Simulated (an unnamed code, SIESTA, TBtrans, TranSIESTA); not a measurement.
# Transport through 3 layers of V in Fe(110), on the host's in-plane sites

A study of how the conductance of 3 layers of V in Fe(110), on the host's in-plane sites changes with the level of theory. The current runs along the third cell vector; the first and last atoms are layers of the leads.

Main program and level: SIESTA 5.4.2, TranSIESTA 5.4.2, TBtrans 5.4.2 and the unnamed code; PBE, numerical atomic orbitals (DZP), PseudoDojo norm-conserving files converted to PSML; other levels are named step by step, in the first sound run; inputs show where later runs differ.

### 1. The structure

The cell holds 16 atoms: 13 Fe and 3 V. Its edges and angles: a = 2.830 Å, b = 2.451 Å, c = 33.095 Å, α = 90.0°, β = 90.0°, γ = 54.7°. Regions: left electrode layer, 4 atoms (4 Fe); scattering region, 8 atoms (5 Fe and 3 V); right electrode layer, 4 atoms (4 Fe). The structure's axis is c.

As a file:

```xyz
16
Lattice="2.8300 0.0000 0.0000 1.4150 2.0011 0.0000 0.0000 0.0000 33.0947" Properties=species:S:1:pos:R:3 pbc="T T T"
Fe    0.0000    0.0000    1.0006
Fe    1.4150    0.0000    3.0017
Fe    0.0000    0.0000    5.0028
Fe    1.4150    0.0000    7.0039
Fe    0.0000    0.0000    9.0050
Fe    1.4150    0.0000   11.0061
V     0.0000    0.0000   13.1867
V     1.4150    0.0000   15.5468
V     0.0000    0.0000   17.9069
Fe    1.4150    0.0000   20.0875
Fe    0.0000    0.0000   22.0886
Fe    1.4150    0.0000   24.0897
Fe    0.0000    0.0000   26.0908
Fe    1.4150    0.0000   28.0919
Fe    0.0000    0.0000   30.0930
Fe    1.4150    0.0000   32.0941
```

### 2. Bulk run of the lead

The half-infinite leads enter through self-energies, which come from the Hamiltonian of one bulk principal layer. This run also gives the lead's Fermi level, to which the junction is matched.

Input file ELEC.fdf:

```
SystemLabel ELEC
NumberOfAtoms 4
NumberOfSpecies 2
%block ChemicalSpeciesLabel
  1 26 Fe
  2 23 V
%endblock ChemicalSpeciesLabel
LatticeConstant 1.0 Ang
%block LatticeVectors
  2.830000 0.000000 0.000000
  1.415000 2.001112 0.000000
  0.000000 0.000000 8.004449
%endblock LatticeVectors
AtomicCoordinatesFormat Ang
%block AtomicCoordinatesAndAtomicSpecies
  0.000000 0.000000 1.000556 1
  1.415000 0.000000 3.001668 1
  0.000000 0.000000 5.002780 1
  1.415000 0.000000 7.003893 1
%endblock AtomicCoordinatesAndAtomicSpecies
%block DM.InitSpin
  1 2.50
  2 2.50
  3 2.50
  4 2.50
%endblock DM.InitSpin
XC.Functional GGA
XC.Authors PBE
PAO.BasisSize DZP
PAO.EnergyShift 0.01 Ry
PAO.SplitNorm 0.15
Mesh.Cutoff 300 Ry
ElectronicTemperature 300 K
Spin polarized
MaxSCFIterations 200
SCF.MustConverge true
SCF.DM.Tolerance 0.0001
SCF.H.Tolerance 0.001 eV
SCF.Mixer.Method Pulay
SCF.Mixer.Weight 0.05
SCF.Mixer.History 10
WriteMullikenPop 1
%block kgrid.MonkhorstPack
  10 0 0 0.0
  0 10 0 0.0
  0 0 12 0.0
%endblock kgrid.MonkhorstPack
Diag.ParallelOverK true
TS.HS.Save true
TS.DE.Save true
```

Started as:

```console
> OMP_NUM_THREADS=1 mpirun -n 8 siesta ELEC.fdf > dzp.lead.out
```

Log:

```text
[set-up: chosen lines alone; mixer, timer, moment and ruler lines and repeats of a warning are left out throughout]
                           *  WELCOME TO SIESTA  *
reinit: Reading from file ELEC.fdf
reinit: System Label: ELEC
Semicore shell(s) with  8 electrons included in the valence for Fe
Semicore shell(s) with  8 electrons included in the valence for V
%block PAO.Basis                 # Define Basis set
# WARNING: This information might be incomplete!
Fe                    5                    # Species label, number of l-shells
 n=3   0   1                         # n, l, Nzeta
   2.379
   1.000
 n=4   0   2                         # n, l, Nzeta
   6.575      4.796
   1.000      1.000
 n=3   1   1                         # n, l, Nzeta
   2.635
   1.000
 n=4   1   1                         # n, l, Nzeta
   6.575
   1.000
 n=3   2   2                         # n, l, Nzeta
   4.098      2.575
   1.000      1.000
V                     5                    # Species label, number of l-shells
 n=3   0   1                         # n, l, Nzeta
   2.705
   1.000
 n=4   0   2                         # n, l, Nzeta
   7.341      5.463
   1.000      1.000
 n=3   1   1                         # n, l, Nzeta
   3.021
   1.000
 n=4   1   1                         # n, l, Nzeta
   7.341
   1.000
 n=3   2   2                         # n, l, Nzeta
   4.839      3.154
   1.000      1.000
%endblock PAO.Basis
siesta: System type = bulk
initatomlists: Number of atoms, orbitals, and projectors:      4    76    72
redata: Spin configuration                          = collinear
redata: Mesh Cutoff                                 =   300.0000 Ry
redata: Max. number of SCF Iter                     =      200
Total number of electrons:    64.000000
siesta: k-grid: Number of k-points = 660
Attempting to read DM from file... Failed...
InitMesh: MESH = 30 x 24 x 90 = 64800
InitMesh: Mesh cutoff (required, used) =   300.000   349.401 Ry
[...]
iscf     Eharris(eV)        E_KS(eV)     FreeEng(eV)     dDmax    Ef(eV) dHmax(eV)
   scf:    1   -13587.598270   -13626.708200   -13626.715272  0.474658 -2.174536 11.380118
   scf:    2   -13632.696715   -13629.777275   -13629.784770  0.044209 -2.543210  9.797230
   scf:    3   -13640.472499   -13638.538029   -13638.548880  0.238982 -4.840725  0.712917
   scf:    4   -13638.372271   -13638.536126   -13638.547035  0.026320 -4.555939  0.978657
   scf:    5   -13638.732882   -13638.636087   -13638.645500  0.027529 -4.647615  0.367879
   scf:    6   -13638.660995   -13638.650570   -13638.659930  0.008318 -4.703955  0.124083
   scf:    7   -13638.653849   -13638.652412   -13638.661772  0.003621 -4.722478  0.058962
   scf:    8   -13638.653070   -13638.652912   -13638.662246  0.004818 -4.739689  0.028394
   scf:    9   -13638.653044   -13638.652988   -13638.662306  0.000361 -4.735526  0.012166
   scf:   10   -13638.653042   -13638.653020   -13638.662318  0.000321 -4.731842  0.004528
   scf:   11   -13638.653000   -13638.653013   -13638.662316  0.000208 -4.733987  0.007823
   scf:   12   -13638.653075   -13638.653046   -13638.662323  0.000255 -4.730601  0.000998
   scf:   13   -13638.653040   -13638.653043   -13638.662323  0.000031 -4.730790  0.001362
   scf:   14   -13638.653056   -13638.653049   -13638.662323  0.000085 -4.730816  0.000511
SCF Convergence by DM+H criterion
max |DM_out - DM_in|         :     0.0000852408
max |H_out - H_in|      (eV) :     0.0005111395
SCF cycle converged after 14 iterations
[...]
siesta: E_KS(eV) =           -13638.6530
[...]
Max    0.004142    constrained
[...]
siesta: Final energy (eV):
siesta:  Band Struct. =   -2333.618777
siesta:       Kinetic =    6268.909380
siesta:       Hartree =    3331.645157
siesta:         Edftu =       0.000000
siesta:       Eso     =       0.000000
siesta:    Ext. field =       0.000000
siesta:         Exch. =   -1830.846901
siesta:         Corr. =    -105.093304
siesta:     Bulk bias =       0.000000
siesta:   Exch.-corr. =   -1935.940205
siesta:  Ion-electron =  -13322.237884
siesta:       Ion-ion =   -7981.029498
siesta:       Ekinion =       0.000000
siesta: D3 dispersion =       0.000000
siesta:         Total =  -13638.653049
siesta:         Fermi =      -4.730816
[...]
WARNING: BASIS_ENTHALPY and BASIS_HARRIS_ENTHALPY files are deprecated. They will be removed in future releases.
[...]
Mulliken Atomic Populations:
Atom #   charge [q] valence [e]      Sz [e]  Species
     1     0.000000   16.000000    2.182272  Fe
     2     0.000000   16.000000    2.182272  Fe
     3    -0.000000   16.000000    2.182273  Fe
     4    -0.000000   16.000000    2.182272  Fe
-------------------------------------------
 Total    -0.000000                8.729088
[...]
Job completed
Job completed
```

Elapsed: 33 s, on 8 MPI ranks of AMD EPYC 7R32 (Zen 2), shared host; peak memory 1.5 GiB.

This step gave:

```
free energy                                    : -13638.6623 eV
Fermi energy                                   : -4.731 eV
orbitals                                       : 76
largest coupling past the next principal layer : 0 eV
```

SIESTA lists orbital radii in bohr. The longest on the lead's atoms, 6.58 bohr, is 3.48 Å, so two such orbitals overlap up to 6.96 Å; the nearest atoms of layers two apart are 10.11 Å apart. The projectors of the pseudopotentials let the Hamiltonian reach a little farther than the overlap.

The open system couples each principal layer to its neighbours alone. The stored Hamiltonian has no element past the next layer.

### 3. The junction at zero bias, case PBE, DZP

This step: PBE, numerical atomic orbitals (DZP), PseudoDojo norm-conserving files converted to PSML; open system by non-equilibrium Green functions (TranSIESTA 5.4.2).

Now the junction itself. A periodic cycle gives a start, then the density is found from Green functions with open boundaries, summed on a complex contour that starts below the deepest valence shell.

Input file DEV.fdf:

```
SystemLabel DEV
NumberOfAtoms 16
NumberOfSpecies 2
%block ChemicalSpeciesLabel
  1 26 Fe
  2 23 V
%endblock ChemicalSpeciesLabel
LatticeConstant 1.0 Ang
%block LatticeVectors
  2.830000 0.000000 0.000000
  1.415000 2.001112 0.000000
  0.000000 0.000000 33.094682
%endblock LatticeVectors
AtomicCoordinatesFormat Ang
%block AtomicCoordinatesAndAtomicSpecies
  0.000000 0.000000 1.000556 1
  1.415000 0.000000 3.001668 1
  0.000000 0.000000 5.002780 1
  1.415000 0.000000 7.003893 1
  0.000000 0.000000 9.005005 1
  1.415000 0.000000 11.006117 1
  0.000000 0.000000 13.186710 2
  1.415000 0.000000 15.546785 2
  0.000000 0.000000 17.906859 2
  1.415000 0.000000 20.087452 1
  0.000000 0.000000 22.088565 1
  1.415000 0.000000 24.089677 1
  0.000000 0.000000 26.090789 1
  1.415000 0.000000 28.091901 1
  0.000000 0.000000 30.093013 1
  1.415000 0.000000 32.094126 1
%endblock AtomicCoordinatesAndAtomicSpecies
%block DM.InitSpin
  1 2.50
  2 2.50
  3 2.50
  4 2.50
  5 2.50
  6 2.50
  10 2.50
  11 2.50
  12 2.50
  13 2.50
  14 2.50
  15 2.50
  16 2.50
%endblock DM.InitSpin
XC.Functional GGA
XC.Authors PBE
PAO.BasisSize DZP
PAO.EnergyShift 0.01 Ry
PAO.SplitNorm 0.15
Mesh.Cutoff 300 Ry
ElectronicTemperature 300 K
Spin polarized
MaxSCFIterations 200
SCF.MustConverge true
SCF.DM.Tolerance 0.002
SCF.H.Tolerance 0.03 eV
TS.SCF.DM.Tolerance 0.0001
TS.SCF.H.Tolerance 2.205e-04 Ry
SCF.Mixer.Method Pulay
SCF.Mixer.Weight 0.05
SCF.Mixer.History 10
WriteMullikenPop 1
%block kgrid.MonkhorstPack
  10 0 0 0.0
  0 10 0 0.0
  0 0 2 0.0
%endblock kgrid.MonkhorstPack
%block TS.Elecs
  Left
  Right
%endblock TS.Elecs
%block TS.Elec.Left
  HS ELEC.TSHS
  DM-init bulk
  chemical-potential Left
  semi-inf-direction -A3
  electrode-position 1
  bulk true
  Eta 0.0001 eV
  Out-of-core true
  tbt.Out-of-core false
%endblock TS.Elec.Left
%block TS.Elec.Right
  HS ELEC.TSHS
  DM-init bulk
  chemical-potential Right
  semi-inf-direction +A3
  electrode-position end -1
  bulk true
  Eta 0.0001 eV
  Out-of-core true
  tbt.Out-of-core false
%endblock TS.Elec.Right
%block TS.ChemPots
  Left
  Right
%endblock TS.ChemPots
%block TS.ChemPot.Left
  mu V/2
  contour.eq
    begin
      C-Left
      T-Left
    end
%endblock TS.ChemPot.Left
%block TS.Contour.C-Left
  part circle
  from -110.0 eV + V/2 to -10 kT + V/2
  points 40
  method g-legendre
%endblock TS.Contour.C-Left
%block TS.Contour.T-Left
  part tail
  from prev to inf
  points 10
  method g-fermi
%endblock TS.Contour.T-Left
%block TS.ChemPot.Right
  mu -V/2
  contour.eq
    begin
      C-Right
      T-Right
    end
%endblock TS.ChemPot.Right
%block TS.Contour.C-Right
  part circle
  from -110.0 eV - V/2 to -10 kT - V/2
  points 40
  method g-legendre
%endblock TS.Contour.C-Right
%block TS.Contour.T-Right
  part tail
  from prev to inf
  points 10
  method g-fermi
%endblock TS.Contour.T-Right
TS.Elecs.Neglect.Principal true
TS.Contours.Eq.Pole 2.5 eV
%block TS.Contours.nEq
  neq
%endblock TS.Contours.nEq
%block TS.Contour.nEq.neq
  part line
  from -|V|/2 - 5 kT to |V|/2 + 5 kT
  delta 0.02 eV
  method mid-rule
%endblock TS.Contour.nEq.neq
Diag.ParallelOverK true
SaveElectrostaticPotential true
DM.UseSaveDM true
SolutionMethod transiesta
TS.Voltage 0 eV
TS.SCF.dQ.Converge false
TS.Contours.nEq.Eta 0.005 eV
```

Started as:

```console
> OMP_NUM_THREADS=1 mpirun -n 8 siesta DEV.fdf > dzp.scf0.out
```

Log:

```text
[set-up: chosen lines alone; mixer, timer, moment and ruler lines and repeats of a warning are left out throughout]
                           *  WELCOME TO SIESTA  *
reinit: Reading from file DEV.fdf
reinit: System Label: DEV
Semicore shell(s) with  8 electrons included in the valence for Fe
Semicore shell(s) with  8 electrons included in the valence for V
# WARNING: This information might be incomplete!
siesta: System type = bulk
initatomlists: Number of atoms, orbitals, and projectors:     16   304   288
redata: Spin configuration                          = collinear
redata: Mesh Cutoff                                 =   300.0000 Ry
redata: Max. number of SCF Iter                     =      200
Total number of electrons:   247.000000
siesta: k-grid: Number of k-points = 116
Electrode: Left has very few k-points in the semi-infinite direction, at least 20 is recommended.
ts: Voltage                                         =    0.0000 Volts
ts: Electronic temperature                          =  300.000000 K
ts: Solution method                                 =    BTD
ts:           >> Electrodes <<
ts: >> Left
ts:   Semi-infinite direction for electrode         = negative wrt. E3
ts:   Chemical shift                                =    0.000000 eV
ts:   Electronic temperature                        =  300.000000 K
ts:   Bulk H, S in electrode region                 =    T
ts: >> Right
ts:   Semi-infinite direction for electrode         = positive wrt. E3
ts:   Chemical shift                                =    0.000000 eV
ts:   Electronic temperature                        =  300.000000 K
ts:   Bulk H, S in electrode region                 =    T
ts:            >> Residual contour <<
ts:    Number of poles                              =   16
ts:          >> Equilibrium contour <<
 Left principal cell is perfect!
 Right principal cell is perfect!
Attempting to read DM, EDM from TSDE file... Failed...
Attempting to read DM from file... Failed...
transiesta: Initialization run using siesta
InitMesh: MESH = 30 x 24 x 360 = 259200
InitMesh: Mesh cutoff (required, used) =   300.000   327.032 Ry
[...]
iscf     Eharris(eV)        E_KS(eV)     FreeEng(eV)     dDmax    Ef(eV) dHmax(eV)
   scf:    1   -45009.351406   -48597.682352   -48597.744325  0.695804 -2.649630806.952851
   scf:    2   249264.538558    42468.675942    42468.663056  6.193056 11.672254**********
   scf:    3   -65858.945469   -41103.220807   -41103.249816  6.229213 -2.855564**********
   scf:    4   -52399.611143   -49778.310464   -49778.341520  0.844556 -1.990760499.685489
   scf:    5   -50363.920144   -50145.982411   -50146.022616  0.295029 -2.465846291.894789
   scf:    6   -49606.769616   -50184.548103   -50184.575839  0.281054 -3.477682233.448655
   scf:    7   -50249.335527   -50221.515742   -50221.544808  0.031439 -3.619121204.465200
   scf:    8   -50375.456707   -50327.374987   -50327.411311  0.071919 -3.919008 58.014342
   scf:    9   -50347.617332   -50346.905860   -50346.945157  0.106307 -5.185433 19.263466
   scf:   10   -50294.644289   -50331.882697   -50331.925315  0.040248 -5.455066 82.958091
   scf:   11   -50352.061219   -50344.052449   -50344.095064  0.014655 -5.486475 43.445934
   scf:   12   -50347.039916   -50348.397936   -50348.438806  0.020342 -5.445738  6.928478
[... 171 further cycles ...]
ts-scf:  145   -61364.547670   -61364.547841   -61364.547841  0.000320 -5.444030  0.002225
ts-q:         D        E1        C1        E2        C2         dQ    Qup-Qdn
ts-q:   118.678    63.673     0.325    63.673     0.324 -0.584E-04  0.273E+02
ts-scf:  146   -61364.548526   -61364.548173   -61364.548173  0.000345 -5.444030  0.002635
ts-q:   118.678    63.673     0.325    63.673     0.324 -0.660E-04  0.273E+02
ts-scf:  147   -61364.548169   -61364.548172   -61364.548172  0.001114 -5.444030  0.001826
ts-q:   118.678    63.673     0.325    63.673     0.324 -0.122E-03  0.273E+02
ts-scf:  148   -61364.547665   -61364.547926   -61364.547926  0.000919 -5.444030  0.002674
ts-q:   118.678    63.673     0.325    63.673     0.324 -0.131E-03  0.273E+02
ts-scf:  149   -61364.543373   -61364.545651   -61364.545651  0.000371 -5.444030  0.001519
ts-q:   118.678    63.673     0.325    63.673     0.324 -0.115E-03  0.273E+02
ts-scf:  150   -61364.547587   -61364.546616   -61364.546616  0.000138 -5.444030  0.001657
ts-q:   118.678    63.673     0.325    63.673     0.324 -0.946E-04  0.273E+02
ts-scf:  151   -61364.546354   -61364.546482   -61364.546482  0.000392 -5.444030  0.003482
ts-q:   118.678    63.673     0.325    63.673     0.324 -0.928E-04  0.273E+02
ts-scf:  152   -61364.546349   -61364.546415   -61364.546415  0.000065 -5.444030  0.003452
ts-q:   118.678    63.673     0.325    63.673     0.324 -0.116E-03  0.273E+02
ts-scf:  153   -61364.547055   -61364.546739   -61364.546739  0.000496 -5.444030  0.002493
ts-q:   118.678    63.673     0.325    63.673     0.324 -0.926E-04  0.273E+02
ts-scf:  154   -61364.548537   -61364.547634   -61364.547634  0.000083 -5.444030  0.003441
ts-q:   118.678    63.673     0.325    63.673     0.324 -0.931E-04  0.273E+02
ts-scf:  155   -61364.548338   -61364.547986   -61364.547986  0.000250 -5.444030  0.001260
ts-q:   118.678    63.673     0.325    63.673     0.324 -0.107E-03  0.273E+02
ts-scf:  156   -61364.547801   -61364.547896   -61364.547896  0.000053 -5.444030  0.000865
SCF Convergence by DM+H criterion
max |DM_out - DM_in|         :     0.0000534503
max |H_out - H_in|      (eV) :     0.0008646609
     Q(TS) - Q(dev)          :    -0.0001066844
SCF cycle converged after 156 iterations
[...]
siesta: E_KS(eV) =           -50348.8049
[...]
Max    0.420998    constrained
[...]
Max    0.420998    constrained
[...]
transiesta: Charge distribution, target =    247.00000
Total charge                  [Q]  :    137.16417    109.83572    246.99989
Device                        [D]  :     64.29245     54.38596
Left                          [E1] :    36.21326     27.45952
Left                 / device [C1] :     0.14609      0.17865
Right                         [E2] :    36.21326     27.45952
Right                / device [C2] :     0.14782      0.17614
Other                         [O]  :      0.15128      0.17593
Excess charge                [dQ]  : -1.06684E-04
[...]
siesta: Final energy (eV):
siesta:  Band Struct. =   -9028.824360
siesta:       Kinetic =   22869.285935
siesta:       Hartree =   20382.035826
siesta:         Edftu =       0.000000
siesta:       Eso     =       0.000000
siesta:    Ext. field =       0.000000
siesta:         Exch. =   -6827.565750
siesta:         Corr. =    -399.562394
siesta:     Bulk bias =       0.000000
siesta:   Exch.-corr. =   -7227.128144
siesta:  Ion-electron =  -65401.305464
siesta:       Ion-ion =  -20971.693064
siesta:       Ekinion =       0.000000
siesta: D3 dispersion =       0.000000
siesta:         Total =  -50348.804910
ts:         E-dN  =       0.000000
ts:     Band Stru =   -4269.446872
ts:       Kinetic =   10336.239817
ts:      Ion-elec =  -63884.002331
ts:         Total =  -61364.547896
siesta:         Fermi =      -5.444030
siesta: Atomic forces (eV/Ang):
siesta:      1    0.000000    0.000000   -0.001657
siesta:      2   -0.000000   -0.000000   -0.001014
siesta:      3   -0.000000   -0.000000    0.015798
siesta:      4    0.000000    0.000000    0.025187
siesta:      5   -0.000000   -0.000000   -0.081384
siesta:      6    0.000000    0.000000    0.419058
siesta:      7   -0.000000   -0.000000   -0.055458
siesta:      8    0.000000    0.000000   -0.000988
siesta:      9   -0.000000   -0.000000    0.056075
siesta:     10    0.000000    0.000000   -0.420998
siesta:     11   -0.000000    0.000000   -0.026131
siesta:     12    0.000000   -0.000000    0.022406
siesta:     13    0.000000    0.000000    0.062991
siesta:     14   -0.000000    0.000000   -0.020855
siesta:     15   -0.000000    0.000000    0.001696
siesta:     16   -0.000000   -0.000000    0.001650
siesta: ----------------------------------------
siesta:    Tot    0.000000    0.000000   -0.003623
[...]
WARNING: BASIS_ENTHALPY and BASIS_HARRIS_ENTHALPY files are deprecated. They will be removed in future releases.
[...]
Mulliken Atomic Populations:
Atom #   charge [q] valence [e]      Sz [e]  Species
     1     0.000000   16.000000    2.182272  Fe
     2    -0.000000   16.000000    2.182272  Fe
     3    -0.000228   16.000228    2.181623  Fe
     4     0.001466   15.998534    2.178973  Fe
     5    -0.009714   16.009714    2.268081  Fe
     6    -0.001490   16.001490    2.080514  Fe
     7    -0.002440   13.002440   -0.439529  V
     8     0.024875   12.975125   -0.147995  V
     9    -0.002080   13.002080   -0.439133  V
    10    -0.001890   16.001890    2.079743  Fe
    11    -0.008563   16.008563    2.260228  Fe
    12    -0.001454   16.001454    2.214146  Fe
    13     0.001794   15.998206    2.180976  Fe
    14    -0.000168   16.000168    2.181733  Fe
    15     0.000000   16.000000    2.182273  Fe
    16    -0.000000   16.000000    2.182272  Fe
-------------------------------------------
 Total     0.000107               27.328449
[...]
Job completed
Job completed
```

Wall time 31 min (8 MPI ranks); peak memory 1.9 GiB.

Numbers from this step:

- orbitals: 304
- excess charge of the open region: -1.07e-4 e

Mulliken moment by atom:

```
atom  Mulliken moment (μB)
 Fe1                  2.18
 Fe2                  2.18
 Fe3                  2.18
 Fe4                  2.18
 Fe5                  2.27
 Fe6                  2.08
  V7                 -0.44
  V8                 -0.15
  V9                 -0.44
Fe10                  2.08
Fe11                  2.26
Fe12                  2.21
Fe13                  2.18
Fe14                  2.18
Fe15                  2.18
Fe16                  2.18
```

The open region is not held to a fixed charge; it ends 1.1e-4 electron under neutrality, which is small.

[end of part 1 of 5]

[Logs are printed without paths, hosts, clocks, repeated set-up lines and the standing remarks that a program may print on its own settings, such as how far it seeks lower states.]

[Hosts, paths, dates, database ids (printed as entryN), source tags and the programs' standing remarks are cut or masked in the printed files.]

[The hand estimate by Mott's formula is printed only where it lies within 25 % of the full integral.]
